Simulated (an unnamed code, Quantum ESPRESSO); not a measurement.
# Complex bands of CsBr, caesium chloride type, lattice constant set to 4.314 Å, part 2 of 3

Wanted: the complex band structure of CsBr, caesium chloride type, lattice constant set to 4.314 Å, as for a tunnel barrier.

Quantum ESPRESSO 7.5; plane-wave DFT, LDA, GBRV ultrasoft pseudopotentials; cross-check by the unnamed code with PAW datasets.

So far. Step 2 (Self-consistent run): The run needed 7 iterations to bring the estimated error under 1e-09 Ry.

The structure was built from a prototype and need not be the compound's stable phase.

## 3. Complex bands with pwcond.x

Level of this step: complex band structure by pwcond; plane-wave DFT, LDA, GBRV ultrasoft pseudopotentials (Quantum ESPRESSO).

ikind = 0 solves one period of the crystal for all kz, real and complex, at each energy and k across. ewind and epsproj trim the two-dimensional plane-wave basis; nz1 sets the subslabs.

Contents of cbs.in:

```
&inputcond
  outdir = './out'
  prefixl = 'scf'
  band_file = 'cbs'
  ikind = 0
  ewind = 4.0
  epsproj = 1e-05
  nz1 = 7
  energy0 = 7.44
  denergy = -0.24
/
4
  0.00000000 0.00000000 1.00000000
  0.50000000 0.00000000 1.00000000
  0.50000000 0.50000000 1.00000000
  0.25000000 0.00000000 1.00000000
40
```

Launch:

```
$ OMP_NUM_THREADS=1 mpirun -n 2 pwcond.x -in cbs.in > cbs.out
```

Log:

```text
[banner, memory and clock lines left out]
Program PWCOND v.7.5 starts

          URL

     ./out/scf.save/

     IMPORTANT: XC functional enforced from input :
     Exchange-correlation= PZ
                           (   1   1   0   0   0   0   0)
     Any further DFT definition will be discarded
     Please, verify this is what you really want

     Reading collected, re-writing distributed wavefunctions

===== INPUT FILE containing the left lead =====

     GEOMETRY:

     lattice parameter (alat)  =       8.1523  a.u.
     the volume                =     541.7975 (a.u.)^3
     the cross section         =      66.4596 (a.u.)^2
     l of the unit cell        =       1.0000 (alat)
     number of atoms/cell      =            2
     number of atomic types    =            2

     crystal axes: (cart. coord. in units of alat)
               a(1) = (  1.0000  0.0000  0.0000 )
               a(2) = (  0.0000  1.0000  0.0000 )
               a(3) = (  0.0000  0.0000  1.0000 )

   Cartesian axes

     site n.     atom                  positions (alat units)
          1        Cs     tau(  1)=(  0.0000  0.0000  1.0000  )
          2        Br     tau(  2)=(  0.5000  0.5000  0.5000  )

     nr1s                      =           36
     nr2s                      =           36
     nr3s                      =           36
     nr1sx                     =           36
     nr2sx                     =           36
     nr3sx                     =           36
     nr1                       =           40
     nr2                       =           40
     nr3                       =           40
     nr1x                      =           40
     nr2x                      =           40
     nr3x                      =           40

 _______________________________
  Radii of nonlocal spheres:

     type       ibeta     ang. mom.          radius (alat units)
       Cs         1         0                    0.2842
       Cs         2         0                    0.2842
       Cs         3         1                    0.2842
       Cs         4         1                    0.2842
       Cs         5         2                    0.2842
       Cs         6         2                    0.2842
       Br         1         0                    0.2467
       Br         2         0                    0.2467
       Br         3         1                    0.2467
       Br         4         1                    0.2467
       Br         5         2                    0.2467
       Br         6         2                    0.2467
----- General information -----

----- Complex band structure calculation -----

     nrx                       =           36
     nry                       =           36
     nz1                       =            7

     energy0               =         7.4E+00
     denergy               =        -2.4E-01
     nenergy               =         40
     ecut2d                =         4.0E+01
     ewind                 =         4.0E+00
     epsproj               =         1.0E-05

     number of k_|| points=    4
                       cryst. coord.
        k(    1) = (   0.0000000   0.0000000), wk =   0.2500000
        k(    2) = (   0.5000000   0.0000000), wk =   0.2500000
        k(    3) = (   0.5000000   0.5000000), wk =   0.2500000
        k(    4) = (   0.2500000   0.0000000), wk =   0.2500000
----- Information about left lead -----

     nocros                   =           18
     noins                    =           18
     norb                     =           54
     norbf                    =           54
     nrz                      =           36

      iorb      type   ibeta   ang. mom.   m       position (alat)
        1        1       1        0        1   taunew(   1)=(  0.0000  0.0000  0.0000)
        2        1       2        0        1   taunew(   2)=(  0.0000  0.0000  0.0000)
        3        1       3        1        1   taunew(   3)=(  0.0000  0.0000  0.0000)
        4        1       3        1        2   taunew(   4)=(  0.0000  0.0000  0.0000)
        5        1       3        1        3   taunew(   5)=(  0.0000  0.0000  0.0000)
        6        1       4        1        1   taunew(   6)=(  0.0000  0.0000  0.0000)
        7        1       4        1        2   taunew(   7)=(  0.0000  0.0000  0.0000)
        8        1       4        1        3   taunew(   8)=(  0.0000  0.0000  0.0000)
        9        1       5        2        1   taunew(   9)=(  0.0000  0.0000  0.0000)
       10        1       5        2        2   taunew(  10)=(  0.0000  0.0000  0.0000)
       11        1       5        2        3   taunew(  11)=(  0.0000  0.0000  0.0000)
       12        1       5        2        4   taunew(  12)=(  0.0000  0.0000  0.0000)
       13        1       5        2        5   taunew(  13)=(  0.0000  0.0000  0.0000)
       14        1       6        2        1   taunew(  14)=(  0.0000  0.0000  0.0000)
       15        1       6        2        2   taunew(  15)=(  0.0000  0.0000  0.0000)
       16        1       6        2        3   taunew(  16)=(  0.0000  0.0000  0.0000)
       17        1       6        2        4   taunew(  17)=(  0.0000  0.0000  0.0000)
       18        1       6        2        5   taunew(  18)=(  0.0000  0.0000  0.0000)
       19        2       1        0        1   taunew(  19)=(  0.5000  0.5000  0.5000)
       20        2       2        0        1   taunew(  20)=(  0.5000  0.5000  0.5000)
       21        2       3        1        1   taunew(  21)=(  0.5000  0.5000  0.5000)
       22        2       3        1        2   taunew(  22)=(  0.5000  0.5000  0.5000)
       23        2       3        1        3   taunew(  23)=(  0.5000  0.5000  0.5000)
       24        2       4        1        1   taunew(  24)=(  0.5000  0.5000  0.5000)
       25        2       4        1        2   taunew(  25)=(  0.5000  0.5000  0.5000)
       26        2       4        1        3   taunew(  26)=(  0.5000  0.5000  0.5000)
       27        2       5        2        1   taunew(  27)=(  0.5000  0.5000  0.5000)
       28        2       5        2        2   taunew(  28)=(  0.5000  0.5000  0.5000)
       29        2       5        2        3   taunew(  29)=(  0.5000  0.5000  0.5000)
       30        2       5        2        4   taunew(  30)=(  0.5000  0.5000  0.5000)
       31        2       5        2        5   taunew(  31)=(  0.5000  0.5000  0.5000)
       32        2       6        2        1   taunew(  32)=(  0.5000  0.5000  0.5000)
       33        2       6        2        2   taunew(  33)=(  0.5000  0.5000  0.5000)
       34        2       6        2        3   taunew(  34)=(  0.5000  0.5000  0.5000)
       35        2       6        2        4   taunew(  35)=(  0.5000  0.5000  0.5000)
       36        2       6        2        5   taunew(  36)=(  0.5000  0.5000  0.5000)
       37        1       1        0        1   taunew(  37)=(  0.0000  0.0000  1.0000)
       38        1       2        0        1   taunew(  38)=(  0.0000  0.0000  1.0000)
       39        1       3        1        1   taunew(  39)=(  0.0000  0.0000  1.0000)
       40        1       3        1        2   taunew(  40)=(  0.0000  0.0000  1.0000)
       41        1       3        1        3   taunew(  41)=(  0.0000  0.0000  1.0000)
       42        1       4        1        1   taunew(  42)=(  0.0000  0.0000  1.0000)
       43        1       4        1        2   taunew(  43)=(  0.0000  0.0000  1.0000)
       44        1       4        1        3   taunew(  44)=(  0.0000  0.0000  1.0000)
       45        1       5        2        1   taunew(  45)=(  0.0000  0.0000  1.0000)
       46        1       5        2        2   taunew(  46)=(  0.0000  0.0000  1.0000)
       47        1       5        2        3   taunew(  47)=(  0.0000  0.0000  1.0000)
       48        1       5        2        4   taunew(  48)=(  0.0000  0.0000  1.0000)
       49        1       5        2        5   taunew(  49)=(  0.0000  0.0000  1.0000)
       50        1       6        2        1   taunew(  50)=(  0.0000  0.0000  1.0000)
       51        1       6        2        2   taunew(  51)=(  0.0000  0.0000  1.0000)
       52        1       6        2        3   taunew(  52)=(  0.0000  0.0000  1.0000)
       53        1       6        2        4   taunew(  53)=(  0.0000  0.0000  1.0000)
       54        1       6        2        5   taunew(  54)=(  0.0000  0.0000  1.0000)
    k slab    z(k)  z(k+1)     crossing(iorb=1,norb)
    1   0.0000 0.0278 0.0278   111111111111111111000000000000000000000000000000000000
    2   0.0278 0.0556 0.0278   111111111111111111000000000000000000000000000000000000
    3   0.0556 0.0833 0.0278   111111111111111111000000000000000000000000000000000000
    4   0.0833 0.1111 0.0278   111111111111111111000000000000000000000000000000000000
    5   0.1111 0.1389 0.0278   111111111111111111000000000000000000000000000000000000
    6   0.1389 0.1667 0.0278   111111111111111111000000000000000000000000000000000000
    7   0.1667 0.1944 0.0278   111111111111111111000000000000000000000000000000000000
    8   0.1944 0.2222 0.0278   111111111111111111000000000000000000000000000000000000
    9   0.2222 0.2500 0.0278   111111111111111111000000000000000000000000000000000000
   10   0.2500 0.2778 0.0278   111111111111111111111111111111111111000000000000000000
   11   0.2778 0.3056 0.0278   111111111111111111111111111111111111000000000000000000
   12   0.3056 0.3333 0.0278   000000000000000000111111111111111111000000000000000000
   13   0.3333 0.3611 0.0278   000000000000000000111111111111111111000000000000000000
   14   0.3611 0.3889 0.0278   000000000000000000111111111111111111000000000000000000
   15   0.3889 0.4167 0.0278   000000000000000000111111111111111111000000000000000000
   16   0.4167 0.4444 0.0278   000000000000000000111111111111111111000000000000000000
   17   0.4444 0.4722 0.0278   000000000000000000111111111111111111000000000000000000
   18   0.4722 0.5000 0.0278   000000000000000000111111111111111111000000000000000000
   19   0.5000 0.5278 0.0278   000000000000000000111111111111111111000000000000000000
   20   0.5278 0.5556 0.0278   000000000000000000111111111111111111000000000000000000
   21   0.5556 0.5833 0.0278   000000000000000000111111111111111111000000000000000000
   22   0.5833 0.6111 0.0278   000000000000000000111111111111111111000000000000000000
   23   0.6111 0.6389 0.0278   000000000000000000111111111111111111000000000000000000
   24   0.6389 0.6667 0.0278   000000000000000000111111111111111111000000000000000000
   25   0.6667 0.6944 0.0278   000000000000000000111111111111111111000000000000000000
   26   0.6944 0.7222 0.0278   000000000000000000111111111111111111111111111111111111
   27   0.7222 0.7500 0.0278   000000000000000000111111111111111111111111111111111111
   28   0.7500 0.7778 0.0278   000000000000000000000000000000000000111111111111111111
   29   0.7778 0.8056 0.0278   000000000000000000000000000000000000111111111111111111
   30   0.8056 0.8333 0.0278   000000000000000000000000000000000000111111111111111111
   31   0.8333 0.8611 0.0278   000000000000000000000000000000000000111111111111111111
   32   0.8611 0.8889 0.0278   000000000000000000000000000000000000111111111111111111
   33   0.8889 0.9167 0.0278   000000000000000000000000000000000000111111111111111111
   34   0.9167 0.9444 0.0278   000000000000000000000000000000000000111111111111111111
   35   0.9444 0.9722 0.0278   000000000000000000000000000000000000111111111111111111
   36   0.9722 1.0000 0.0278   000000000000000000000000000000000000111111111111111111
 ngper, shell number =          213          31
 ngper, n2d =          213         121
---  E-Ef =    7.4400000  k =    0.0000000   0.0000000
---  ie =          1  ik =          1
 Nchannels of the left tip =            0
 Right moving states:
   k1(2pi/a)   k2(2pi/a)   E-Ef (eV)
 Left moving states:
   k1(2pi/a)   k2(2pi/a)   E-Ef (eV)

---  E-Ef =    7.2000000  k =    0.0000000   0.0000000
---  ie =          2  ik =          1
 Nchannels of the left tip =            1
 Right moving states:
   k1(2pi/a)   k2(2pi/a)   E-Ef (eV)
   0.4195396   0.0000000   7.2000000
 Left moving states:
   k1(2pi/a)   k2(2pi/a)   E-Ef (eV)
  -0.4195396   0.0000000   7.2000000
[... further energies and points left out ...]
---  E-Ef =   -1.6800000  k =    0.2500000   0.0000000
---  ie =         39  ik =          4
 Nchannels of the left tip =            0
 Right moving states:
   k1(2pi/a)   k2(2pi/a)   E-Ef (eV)
 Left moving states:
   k1(2pi/a)   k2(2pi/a)   E-Ef (eV)

---  E-Ef =   -1.9200000  k =    0.2500000   0.0000000
---  ie =         40  ik =          4
 Nchannels of the left tip =            0
 Right moving states:
   k1(2pi/a)   k2(2pi/a)   E-Ef (eV)
 Left moving states:
   k1(2pi/a)   k2(2pi/a)   E-Ef (eV)

Note: The following floating-point exceptions are signalling: IEEE_UNDERFLOW_FLAG IEEE_DENORMAL
Note: The following floating-point exceptions are signalling: IEEE_UNDERFLOW_FLAG IEEE_DENORMAL
```

Read from the output:

- peak of the smallest κ at the zone centre: 0.293 Å⁻¹
- energy of the peak at the zone centre: 1.92 eV
- peak of the smallest κ at (1/2, 0): 0.508 Å⁻¹
- peak of the smallest κ at (1/2, 1/2): 0.343 Å⁻¹
- peak of the smallest κ at (1/4, 0): 0.424 Å⁻¹

K across = (0, 0) in the cell's reciprocal vectors; values within 0.0025 1/Å of each other count once, columns are sorted by size at each energy, a dash where no further value was kept. Im kz of the slowest decaying states against energy, zero at the highest filled level of the SCF mesh:

| energy (eV) | decay 1 (Å⁻¹) | decay 2 (Å⁻¹) | decay 3 (Å⁻¹) |
| --- | --- | --- | --- |
| -1.92 | 0.332 | 0.613 | 0.767 |
| -1.44 | 0.135 | 0.605 | 0.71 |
| -0.96 | 0.594 | 0.622 | 1.28 |
| -0.48 | 0.446 | 0.58 | 1.23 |
| -0.24 | 0.188 | 0.572 | 1.20 |
| 0.00 | 0.019 | 0.047 | 0.563 |
| 0.24 | 0.155 | 0.462 | 0.553 |
| 0.72 | 0.24 | 0.531 | 0.732 |
| 1.20 | 0.278 | 0.506 | 0.901 |
| 1.68 | 0.292 | 0.477 | 0.908 |
| 2.16 | 0.291 | 0.443 | 0.875 |
| 2.64 | 0.274 | 0.405 | 0.793 |
| 2.88 | 0.259 | 0.383 | 0.747 |
| 3.36 | 0.214 | 0.334 | 0.647 |
| 3.84 | 0.127 | 0.273 | 0.524 |
| 4.32 | 0.188 | 0.357 | 0.818 |
| 4.80 | 0.787 | 1.15 | 1.18 |
| 5.28 | 0.752 | 1.10 | 1.11 |
| 5.76 | 0.063 | 0.712 | 1.04 |
| 6.00 | 0.158 | 0.69 | 1.01 |
| 6.48 | 0.21 | 0.642 | 0.929 |
| 6.96 | 0.207 | 0.586 | 0.843 |
| 7.44 | 0.1 | 0.165 | 0.518 |

K across = (0, 0) in the cell's reciprocal vectors. Re kz of states that move upwards against energy, zero at the highest filled level of the SCF mesh:

| energy (eV) | channel 1 (Å⁻¹) | channel 2 (Å⁻¹) | channel 3 (Å⁻¹) |
| --- | --- | --- | --- |
| -1.92 | - | - | - |
| -1.44 | - | - | - |
| -0.96 | -0.433 | - | - |
| -0.48 | -0.261 | - | - |
| -0.24 | -0.172 | - | - |
| 0.00 | - | - | - |
| 0.24 | - | - | - |
| 0.72 | - | - | - |
| 1.20 | - | - | - |
| 1.68 | - | - | - |
| 2.16 | - | - | - |
| 2.64 | - | - | - |
| 2.88 | - | - | - |
| 3.36 | - | - | - |
| 3.84 | - | - | - |
| 4.32 | 0.146 | - | - |
| 4.80 | 0.0877 | 0.166 | 0.258 |
| 5.28 | 0.235 | 0.346 | 0.450 |
| 5.76 | 0.331 | 0.429 | - |
| 6.00 | 0.373 | 0.470 | - |
| 6.48 | 0.456 | 0.559 | - |
| 6.96 | 0.548 | 0.701 | - |
| 7.44 | - | - | - |

K across = (1/2, 0) in the cell's reciprocal vectors; values within 0.0025 1/Å of each other count once, columns are sorted by size at each energy, a dash where no further value was kept. Im kz of the slowest decaying states against energy, zero at the highest filled level of the SCF mesh:

| energy (eV) | decay 1 (Å⁻¹) | decay 2 (Å⁻¹) | decay 3 (Å⁻¹) |
| --- | --- | --- | --- |
| -1.92 | 0.332 | 0.73 | 0.966 |
| -1.68 | 0.267 | 0.702 | 0.916 |
| -1.20 | 0.627 | 0.796 | 0.908 |
| -0.96 | 0.573 | 0.721 | 0.879 |
| -0.72 | 0.329 | 0.626 | 0.648 |
| -0.24 | 0.2 | 0.292 | 0.7 |
| 0.00 | 0.015 | 0.267 | 0.363 |
| 0.24 | 0.356 | 0.411 | 0.709 |
| 0.72 | 0.44 | 0.473 | 0.578 |
| 0.96 | 0.463 | 0.492 | 0.617 |
| 1.20 | 0.479 | 0.505 | 0.643 |
| 1.68 | 0.5 | 0.516 | 0.632 |
| 1.92 | 0.505 | 0.516 | 0.614 |
| 2.16 | 0.508 | 0.512 | 0.595 |
| 2.64 | 0.495 | 0.509 | 0.557 |
| 2.88 | 0.482 | 0.507 | 0.537 |
| 3.36 | 0.445 | 0.495 | 0.498 |
| 3.60 | 0.42 | 0.473 | 0.488 |
| 3.84 | 0.391 | 0.449 | 0.455 |
| 4.32 | 0.314 | 0.377 | 0.397 |
| 4.56 | 0.258 | 0.329 | 0.367 |
| 4.80 | 0.177 | 0.269 | 0.333 |
| 5.28 | 0.247 | 0.414 | 0.512 |
| 5.52 | 0.18 | 0.398 | 0.482 |
| 5.76 | 0.379 | 0.449 | 0.458 |
| 6.24 | 0.149 | 0.337 | 0.367 |
| 6.48 | 0.151 | 0.311 | - |
| 6.72 | 0.129 | 0.243 | 0.247 |
| 7.20 | 0.196 | 0.205 | 0.999 |
| 7.44 | 0.079 | 0.133 | 0.25 |

K across = (1/2, 1/2) in the cell's reciprocal vectors; values within 0.0025 1/Å of each other count once, columns are sorted by size at each energy, a dash where no further value was kept. Im kz of the slowest decaying states against energy, zero at the highest filled level of the SCF mesh:

| energy (eV) | decay 1 (Å⁻¹) | decay 2 (Å⁻¹) | decay 3 (Å⁻¹) |
| --- | --- | --- | --- |
| -1.92 | 0.396 | 0.453 | 0.592 |
| -1.68 | 0.33 | 0.388 | 0.59 |
| -1.44 | 0.243 | 0.294 | 0.588 |
| -1.20 | 0.076 | 0.097 | 0.584 |
| -0.96 | 0.58 | 1.47 | 1.95 |
| -0.72 | 0.575 | 1.45 | 1.93 |
| -0.48 | 0.182 | 0.57 | 1.43 |
| -0.24 | 0.317 | 0.563 | 1.40 |
| 0.00 | 0.013 | 0.394 | 0.556 |
| 0.24 | 0.171 | 0.449 | 0.548 |
| 0.72 | 0.267 | 0.525 | 0.529 |
| 0.96 | 0.293 | 0.519 | 0.553 |
| 1.20 | 0.312 | 0.508 | 0.577 |
| 1.44 | 0.325 | 0.496 | 0.597 |
| 1.68 | 0.335 | 0.483 | 0.615 |
| 1.92 | 0.34 | 0.468 | 0.631 |
| 2.16 | 0.343 | 0.453 | 0.645 |
| 2.40 | 0.343 | 0.437 | 0.657 |
| 2.64 | 0.34 | 0.419 | 0.669 |
| 2.88 | 0.335 | 0.4 | 0.68 |
| 3.12 | 0.327 | 0.38 | 0.691 |
| 3.36 | 0.317 | 0.357 | 0.703 |
| 3.60 | 0.304 | 0.332 | 0.717 |
| 3.84 | 0.289 | 0.304 | 0.738 |
| 4.08 | 0.27 | 0.787 | 1.52 |
| 4.32 | 0.235 | 0.246 | 0.769 |
| 4.56 | 0.19 | 0.217 | 0.749 |
| 4.80 | 0.127 | 0.18 | 0.727 |
| 5.28 | 0.679 | 1.40 | 1.42 |
| 5.52 | 0.652 | 1.38 | 1.39 |
| 5.76 | 0.622 | 1.35 | 1.37 |
| 6.00 | 0.589 | 1.33 | 1.34 |
| 6.24 | 0.552 | 1.30 | 1.31 |
| 6.48 | 0.507 | 1.27 | 1.28 |
| 6.72 | 0.453 | 1.25 | 1.39 |
| 6.96 | 0.247 | 0.497 | 1.22 |
| 7.20 | 0.518 | 1.19 | 1.19 |
| 7.44 | 0.525 | 1.15 | 1.16 |

K across = (1/4, 0) in the cell's reciprocal vectors; values within 0.0025 1/Å of each other count once, columns are sorted by size at each energy, a dash where no further value was kept. Im kz of the slowest decaying states against energy, zero at the highest filled level of the SCF mesh:

| energy (eV) | decay 1 (Å⁻¹) | decay 2 (Å⁻¹) | decay 3 (Å⁻¹) |
| --- | --- | --- | --- |
| -1.92 | 0.517 | 0.624 | 0.882 |
| -1.68 | 0.497 | 0.585 | 0.867 |
| -1.20 | 0.363 | 0.425 | 0.574 |
| -0.96 | 0.058 | 0.343 | 0.563 |
| -0.72 | 0.168 | 0.52 | 0.763 |
| -0.24 | 0.471 | 0.597 | 0.701 |
| 0.00 | 0.164 | 0.549 | 0.599 |
| 0.24 | 0.27 | 0.597 | 0.725 |
| 0.72 | 0.36 | 0.658 | 0.735 |
| 0.96 | 0.383 | 0.676 | 0.699 |
| 1.20 | 0.4 | 0.668 | 0.687 |
| 1.68 | 0.419 | 0.615 | 0.694 |
| 1.92 | 0.423 | 0.592 | 0.693 |
| 2.16 | 0.424 | 0.57 | 0.688 |
| 2.64 | 0.417 | 0.528 | 0.67 |
| 2.88 | 0.409 | 0.507 | 0.658 |
| 3.36 | 0.384 | 0.467 | 0.628 |
| 3.60 | 0.366 | 0.446 | 0.609 |
| 3.84 | 0.344 | 0.425 | 0.588 |
| 4.32 | 0.283 | 0.376 | 0.536 |
| 4.56 | 0.242 | 0.347 | 0.505 |
| 4.80 | 0.186 | 0.309 | 0.467 |
| 5.28 | 0.159 | 0.355 | 0.507 |
| 5.52 | 0.233 | 0.399 | 0.579 |
| 5.76 | 0.198 | 0.237 | 0.309 |
| 6.24 | 0.229 | 0.347 | 0.483 |
| 6.48 | 0.282 | 0.345 | 0.443 |
| 6.72 | 0.304 | 0.338 | 0.399 |
| 7.20 | 0.282 | 0.298 | 0.313 |
| 7.44 | 0.193 | 0.269 | 0.293 |

[end of part 2 of 3]

[Logs are printed without paths, hosts, clocks, repeated set-up lines and the standing remarks that a program may print on its own settings, such as how far it seeks lower states.]

[Hosts, paths, dates, database ids (printed as entryN), source tags and the programs' standing remarks are cut or masked in the printed files.]

[Maps of the electrostatic potential energy from the unnamed code leave out the sawtooth potential of an applied field or a dipole correction, so their vacuum need not be flat; planar profiles and work functions include it.]
